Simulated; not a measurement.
# Li wire along [111], 5 atoms a period: bands by functional and under strain, part 3 of 4

Wanted: the relaxed geometry and the bands of the Li wire along [111], 5 atoms a period.

DFT PBE, plane waves, PAW; relaxation of a wire's period (the session's first sound run).

So far. Step 3 (The wire at its relaxed period): At the computed energy nearest the Fermi level there are 4 channels a spin, and the thermal average gives 3.73 G₀. Step 4 (Levels at the same atoms, level LDA, cutoff 420 eV): Bands cross the Fermi level, as under PBE at the relaxed period.

**5. Another level of theory, level PBEsol, cutoff 420 eV**

This step: DFT PBEsol, plane waves, PAW; bands of a perfect wire at the PBE geometry.

The atoms stay at the PBE geometry and the functional changes. At fixed atoms LDA and the gradient-corrected functionals usually give like bands; this run checks that. Against the first PBE run of this kind, the mesh along the wire has 20 points against 27.

input.yaml reads:

```yaml
crystal:
  lattice:
    - [11.665, 0.0, 0.0]
    - [0.0, 11.013, 0.0]
    - [0.0, 0.0, 3.0585818592]
  atoms:
    - { symbol: Li, position: [0.541111066, 0.423478632, 0.80781046] }
    - { symbol: Li, position: [0.43869594, 0.624323559, 0.299403374] }
    - { symbol: Li, position: [0.776114365, 0.431052462, 0.302004243] }
    - { symbol: Li, position: [0.285752545, 0.450633401, 0.793149476] }
    - { symbol: Li, position: [0.666828782, 0.634299557, 0.797632447] }
kpoints:
  mp_grid: { grid: [1, 1, 20] }
  band_path: { path: ["Γ", Z], npoints: 50 }
scf:
  occupations: { method: fermi_dirac, width: 0.05 }
hamiltonian:
  xc: pbesol
```

Launch:

```sh
$ dft run input.yaml --threads 8 --pin off --max-ram 16384MiB --backend cpu --events-out ev --progress --plain --runs-dir out
```

Numbers of over 12 decimals in the logs are rounded to 6 here.

The program printed:

```text
[...]
Crystal: 5 atoms, lattice volume = 392.926 Å³
Basis set: ecut = 420 eV, 7629 PW (Γ)
Bands: 13, of which v1, the nominal top of the filled ones, is band 8 counted from 1 (7 counted from 0)
Symmetry: 1 space group operations
[...]
k-points: 11 of 20 (time reversal used)
[...]
--- Band table (eV; the first three rows and the last of 11) ---
  k-point 0: bands = [... 4 lower, -48.2051, -4.5200, -3.4103, -2.5866, -2.1155, -1.3131, -1.1718, -0.6296, ... 1 higher]
  k-point 1: bands = [... 4 lower, -48.2049, -4.4903, -3.3800, -2.5548, -2.0804, -1.2783, -1.1324, -0.5909, ... 1 higher]
  k-point 2: bands = [... 4 lower, -48.2045, -4.4013, -3.2894, -2.4596, -1.9755, -1.1750, -1.0145, -0.4749, ... 1 higher]
  k-point 10: bands = [... 4 lower, -48.1993, -1.8151, -1.4901, -0.9819, -0.8245, 0.4846, 1.4230, 1.9371, ... 1 higher]
[key lines of the parts left out:]
SCF converged after 7 iterations
Free energy (F): -1012.710174 eV
Fermi energy:    -1.826425 eV
```

The job ended after 2 s (8 threads of AMD EPYC 9R14 (Zen 4), shared host; peak memory 0.74 GiB).

The electronic bands at the labelled points (eV, zero at the Fermi level):

```
  point  band 6  band 7  band 8  band 9  band 10  band 11
      Γ   -2.69   -1.58   -0.76   -0.29     0.51     0.65
halfway   -1.96   -0.84    0.01    0.57     1.30     1.64
      Z    0.01    0.34    0.84    1.00     2.31     3.25
```

The electronic bands as a text plot (rows in eV, shown from -2.7 to 1.4 only):

```
    1.3 |*  *********         ***  ****        *******
    1.1 |***              **** ****         ***       ********
    1.0 |             **** ****           **         *****    ***
    0.8 |      ************            ***       ****     ** ****
    0.6 |*************              ***        **          **
    0.4 |****                    ***       ****        ****  ***
    0.3 |                     ***        **          **         *
    0.1 |                *****        ***          **
   -0.1 |           *****         ****           **           ***
   -0.2 |***********          ****             **           **
   -0.4 |                *****             ****           **
   -0.6 |          ******                **            ***
   -0.7 |**********                   ***             *
   -0.9 |                         ****              **
   -1.1 |                     ****                **
   -1.3 |                *****                  **
   -1.4 |          ******                   ****
   -1.6 |**********                       **
   -1.8 |                              ***
   -1.9 |                          ****
   -2.1 |                       ***
   -2.3 |                  *****
   -2.4 |             *****
   -2.6 |*************
         Γ                                                      Z
```

Bands cross the Fermi level, as under PBE at the relaxed period.

**6. Levels at the same atoms, level r2SCAN, cutoff 500 eV**

This step: DFT r2SCAN, plane waves, PAW; bands of a perfect wire at the PBE geometry.

The atoms stay at the PBE geometry and the functional changes. r2SCAN also reads the kinetic-energy density; it often gives larger moments and wider gaps than PBE, at a higher cost. Against the first PBE run of this kind, the cutoff is 500 eV against 420 and the mesh along the wire has 20 points against 27.

Changes to input.yaml since step 5:

```diff
@@ -17,2 +17,2 @@
 hamiltonian:
-  xc: pbesol
+  xc: r2scan
```

The program printed:

```text
[...]
Crystal: 5 atoms, lattice volume = 392.926 Å³
Basis set: ecut = 500 eV, 9969 PW (Γ), exchange–correlation on 360×324×96 points (64 copies of the dense FFT grid, shifted against one another)
Bands: 13, of which v1, the nominal top of the filled ones, is band 8 counted from 1 (7 counted from 0)
Symmetry: 1 space group operations
[...]
k-points: 11 of 20 (time reversal used)
[...]
--- Band table (eV; the first three rows and the last of 11) ---
  k-point 0: bands = [... 4 lower, -50.3323, -4.7601, -3.5377, -2.6528, -2.1405, -1.2244, -1.0802, -0.4585, ... 1 higher]
  k-point 1: bands = [... 4 lower, -50.3321, -4.7274, -3.5042, -2.6171, -2.1013, -1.1857, -1.0370, -0.4156, ... 1 higher]
  k-point 2: bands = [... 4 lower, -50.3317, -4.6291, -3.4041, -2.5108, -1.9840, -1.0705, -0.9074, -0.2870, ... 1 higher]
  k-point 10: bands = [... 4 lower, -50.3264, -1.7842, -1.4214, -0.8421, -0.6808, 0.7547, 1.8000, 2.3518, ... 1 higher]
[key lines of the parts left out:]
SCF converged after 8 iterations
Free energy (F): -1023.440452 eV
Fermi energy:    -1.806834 eV
```

The job ended after 4.7 s (8 threads; peak memory 0.95 GiB).

Bands cross the Fermi level, as under PBE at the relaxed period.

**7. Strain along the wire, period over the relaxed period 0.97, k-mesh 1×1×21**

This step: DFT PBE, plane waves, PAW; relaxation at a fixed period.

The period is set to 0.97 times the relaxed one and the atoms relax within it: strain changes bond lengths and angles, which shifts the bands against each other. Against the first PBE run of this kind, the mesh along the wire has 21 points against 27.

The cell differs from the one that the last finished run ended in (c 3.059 → 2.967 Å).

Changes to input.yaml since step 6:

```diff
@@ -4,3 +4,3 @@
     - [0.0, 11.013, 0.0]
-    - [0.0, 0.0, 3.0585818592]
+    - [0.0, 0.0, 2.9668244035]
   atoms:
@@ -12,3 +12,3 @@
 kpoints:
-  mp_grid: { grid: [1, 1, 20] }
+  mp_grid: { grid: [1, 1, 21] }
   band_path: { path: ["Γ", Z], npoints: 50 }
@@ -17,2 +17,7 @@
 hamiltonian:
-  xc: r2scan
+  xc: pbe
+relax:
+  max_steps: 40
+  f_tol: 0.02
+output:
+  stress: true
```

The program printed:

```text
Warning: output.stress: scf.convergence.dr2_threshold = 1e-7 eV (the SCF's general default) is looser than the 5e-10 eV advised for a printed stress (1e-10 eV for each atom of the cell: 5). What an SCF threshold leaves in a stress goes as its square root, and in the free energy as the threshold itself, and one threshold admits the most on a small cell: [figures from the program's tests cut] Every solve of this run an [...]
[...]
Crystal: 5 atoms, lattice volume = 381.138 Å³
Basis set: ecut = 420 eV, 7415 PW (Γ), exchange–correlation on 160×150×40 points (8 copies of the dense FFT grid, shifted against one another)
Bands: 13, of which v1, the nominal top of the filled ones, is band 8 counted from 1 (7 counted from 0)
Symmetry: 1 space group operations
[...]
k-points: 11 of 21 (time reversal used)
[...]
SCF iter   1: F=—  HF=-1021.266075 eV  |F-HF|=—  |Δ(HF+E_count)|=         —  Δρ=1.67e-3  dr2=1.40e-1  ethr=1.77e-3  ⟨swp⟩=7.8  Hψ=1111  notcnv=0
[...]
SCF iter   6: F=-1021.254534 eV  HF=-1021.254534 eV  |F-HF|=3.38e-7  |Δ(HF+E_count)|=   6.77e-6  Δρ=5.61e-6  dr2=4.47e-7  ethr=4.75e-8  ⟨swp⟩=2.3  Hψ=445  notcnv=0
SCF 1 converged in 6 iterations: F = -1021.254534 eV  dr2 = 4.47e-7
[...]
relax step   1: F+E_penalty+E_count = -1021.25453400 eV  Δ(F+E_penalty+E_count) = +0.000e0 eV  max|allowed force component| = 2.522e-2 eV/Å  Δτ_max = 0.0000 Å  (6 SCF iters, dr2 threshold 1.00e-5 eV, accepted)
[...]
SCF iter   5: F=-1021.255282 eV  HF=-1021.255282 eV  |F-HF|=6.70e-9  |Δ(HF+E_count)|=   2.01e-7  Δρ=1.86e-6  dr2=6.42e-8  ethr=6.67e-10  ⟨swp⟩=3.0  Hψ=453  notcnv=0
SCF 2 converged in 5 iterations: F = -1021.255282 eV  dr2 = 6.42e-8
relax step   2: F+E_penalty+E_count = -1021.25528186 eV  Δ(F+E_penalty+E_count) = -7.479e-4 eV  max|allowed force component| = 6.700e-3 eV/Å  Δτ_max = 0.0259 Å  (5 SCF iters, accepted)
[...]
the band table was solved once a step of the walk had ended and its energy, with any forces and stress, was formed, with the checks that follow a solve (1119 applications of the Hamiltonian). They found nothing against the state; the energy, forces and stress were not computed again (output.eigenvalues in the input reference)
[...]
SCF converged after 5 iterations
Free energy (F): -1021.255282 eV
[...]
Internal energy: -1021.231540 eV  (E = F + TS)
E sigma→0 (E₀):  -1021.243411 eV
Entropy (-TS):   -0.023742 eV (-4.748 meV/atom)
Fermi energy:    -1.806731 eV
[...]
--- Forces (eV/Å), atoms counted from 1 ---
  atom   1  Li    -0.00445579     0.00295015    -0.00066282
  atom   2  Li     0.00109298     0.00066072     0.00007055
  atom   3  Li     0.00669832    -0.00051076    -0.00021495
  atom   4  Li    -0.00181307    -0.00187720     0.00045344
  atom   5  Li    -0.00153119    -0.00118305     0.00035327
  max |Σ_I F_I| component: 3.99e-5 eV/Å
--- Stress (GPa, compression-positive) ---
       -0.348025       0.000301      -0.000481
        0.000301       0.054011       0.000460
       -0.000481       0.000460       0.317470
  P = ⅓ Tr σ = 0.0078 GPa (0.078 kbar)
--- Band table (eV; the first three rows and the last of 11) ---
  k-point 0: bands = [... 4 lower, -48.6912, -4.5409, -3.4545, -2.6183, -2.1294, -1.3475, -1.2022, -0.6595, ... 1 higher]
  k-point 1: bands = [... 4 lower, -48.6911, -4.5124, -3.4254, -2.5877, -2.0957, -1.3140, -1.1642, -0.6224, ... 1 higher]
  k-point 2: bands = [... 4 lower, -48.6905, -4.4271, -3.3384, -2.4963, -1.9951, -1.2145, -1.0502, -0.5113, ... 1 higher]
  k-point 10: bands = [... 4 lower, -48.6833, -1.8466, -1.2199, -0.9891, -0.7165, 0.5421, 1.6588, 2.0811, ... 1 higher]
--- Relaxed structure (2 steps of the walk, 2 accepted, 0 SCFs on fresh bases) ---
  F+E_penalty+E_count = -1021.25528186 eV   max|allowed force component| = 6.700e-3 eV/Å
  atoms:
    - { symbol: Li, position: [0.540795, 0.423765, 0.807359] }
    - { symbol: Li, position: [0.437782, 0.626467, 0.299558] }
    - { symbol: Li, position: [0.777747, 0.429678, 0.301688] }
    - { symbol: Li, position: [0.285426, 0.450121, 0.793589] }
    - { symbol: Li, position: [0.666753, 0.633755, 0.797806] }
```

The job ended after 2.8 s (8 threads; peak memory 0.7 GiB; 18 s of CPU time).

Step by step:

```
step  energy less that of the first step (eV)  largest force component (eV/Å)
   1                                   0.0000                          0.0252
   2                                  -0.0007                          0.0067
```

The atoms that moved most (Å):

```
atom      dx      dy      dz  length
 Li2  -0.011   0.024   0.000   0.026
 Li3   0.019  -0.015  -0.001   0.024
 Li4  -0.004  -0.006   0.001   0.007
 Li5  -0.001  -0.006   0.001   0.006
 Li1  -0.004   0.003  -0.001   0.005
```

The relaxed structure:

```cif
data_structure
_symmetry_space_group_name_H-M 'P 1'
_symmetry_Int_Tables_number 1
_cell_length_a 11.6650
_cell_length_b 11.0130
_cell_length_c 2.9668
_cell_angle_alpha 90.000
_cell_angle_beta 90.000
_cell_angle_gamma 90.000
_cell_volume 381.14
loop_
_atom_site_label
_atom_site_type_symbol
_atom_site_fract_x
_atom_site_fract_y
_atom_site_fract_z
_atom_site_occupancy
Li1 Li 0.54079 0.42377 0.80736 1
Li2 Li 0.43778 0.62647 0.29956 1
Li3 Li 0.77775 0.42968 0.30169 1
Li4 Li 0.28543 0.45012 0.79359 1
Li5 Li 0.66675 0.63376 0.79781 1
```

This step gave:

```yaml
energy_at_zero_smearing: -1021.2434 eV
```

The electronic bands at the labelled points (eV, zero at the Fermi level):

```
  point  band 6  band 7  band 8  band 9  band 10  band 11  band 12
      Γ   -2.73   -1.65   -0.81   -0.32     0.46     0.60     1.15
halfway   -1.96   -0.86    0.00    0.58     1.30     1.65     2.15
      Z    0.09    0.45    0.90    1.05     2.39     3.47     3.98
```

The electronic bands as a text plot (rows in eV, shown from -2.7 to 1.3 only):

```
    1.2 |***********         ***  **         ***      ***
    1.0 |                **** ****         **         ***********
    0.9 |            **** ****          ***        ***    **  ***
    0.7 |    *************            **        ***        ***
    0.5 |************              ***      ****         **   **
    0.4 |                       ***       **          ***       *
    0.2 |                    ***       ***          **
    0.0 |               *****       ***           **          ***
   -0.1 |          *****         ***            **          **
   -0.3 |**********           ***            ***           *
   -0.5 |                *****            ***            **
   -0.6 |          ******               **            ***
   -0.8 |**********                 ****            **
   -1.0 |                        ***              **
   -1.1 |                     ***               **
   -1.3 |                *****               ***
   -1.5 |          ******                  **
   -1.6 |**********                      **
   -1.8 |                             ***
   -2.0 |                          ***
   -2.1 |                       ***
   -2.3 |                  *****
   -2.5 |             *****
   -2.7 |*************
         Γ                                                      Z
```

Bands cross the Fermi level, as under PBE at the relaxed period.

**8. Strain along the wire, period over the relaxed period 1.03, k-mesh 1×1×20**

The period is set to 1.03 times the relaxed one and the atoms relax within it: strain changes bond lengths and angles, which shifts the bands against each other. Against the first PBE run of this kind, the mesh along the wire has 20 points against 27.

The cell differs from the one that the last finished run ended in (c 2.967 → 3.150 Å).

Changes to input.yaml since step 7:

```diff
@@ -4,3 +4,3 @@
     - [0.0, 11.013, 0.0]
-    - [0.0, 0.0, 2.9668244035]
+    - [0.0, 0.0, 3.150339315]
   atoms:
@@ -12,3 +12,3 @@
 kpoints:
-  mp_grid: { grid: [1, 1, 21] }
+  mp_grid: { grid: [1, 1, 20] }
   band_path: { path: ["Γ", Z], npoints: 50 }
```

The program printed:

```text
[...]
Crystal: 5 atoms, lattice volume = 404.714 Å³
Basis set: ecut = 420 eV, 7917 PW (Γ), exchange–correlation on 160×150×48 points (8 copies of the dense FFT grid, shifted against one another)
Bands: 13, of which v1, the nominal top of the filled ones, is band 8 counted from 1 (7 counted from 0)
Symmetry: 1 space group operations
[...]
F+E_penalty+E_count = -1021.25681885 eV   max|allowed force component| = 1.216e-2 eV/Å
  atoms:
    - { symbol: Li, position: [0.541111066, 0.423478632, 0.807810] }
    - { symbol: Li, position: [0.438696, 0.624323559, 0.299403] }
    - { symbol: Li, position: [0.776114365, 0.431052462, 0.302004] }
    - { symbol: Li, position: [0.285752545, 0.450633, 0.793149] }
    - { symbol: Li, position: [0.666828782, 0.634299557, 0.797632] }
[key lines of the parts left out:]
SCF converged after 3 iterations
Free energy (F): -1021.256819 eV
Fermi energy:    -1.841107 eV
P = ⅓ Tr σ = -0.1814 GPa (-1.814 kbar)
```

Run time: 2.5 s. Hardware: 8 threads; peak memory 0.73 GiB.

No atom moved by 0.005 Å in the relaxation.

This step gave:

```
energy at zero smearing : -1021.2452 eV
```

(Continued in part 4 of 4.)

[Logs are printed without paths, hosts, clocks, repeated set-up lines and the standing remarks that a program may print on its own settings, such as how far it seeks lower states.]

[Hosts, paths, dates, database ids (printed as entryN), source tags and the programs' standing remarks are cut or masked in the printed files.]
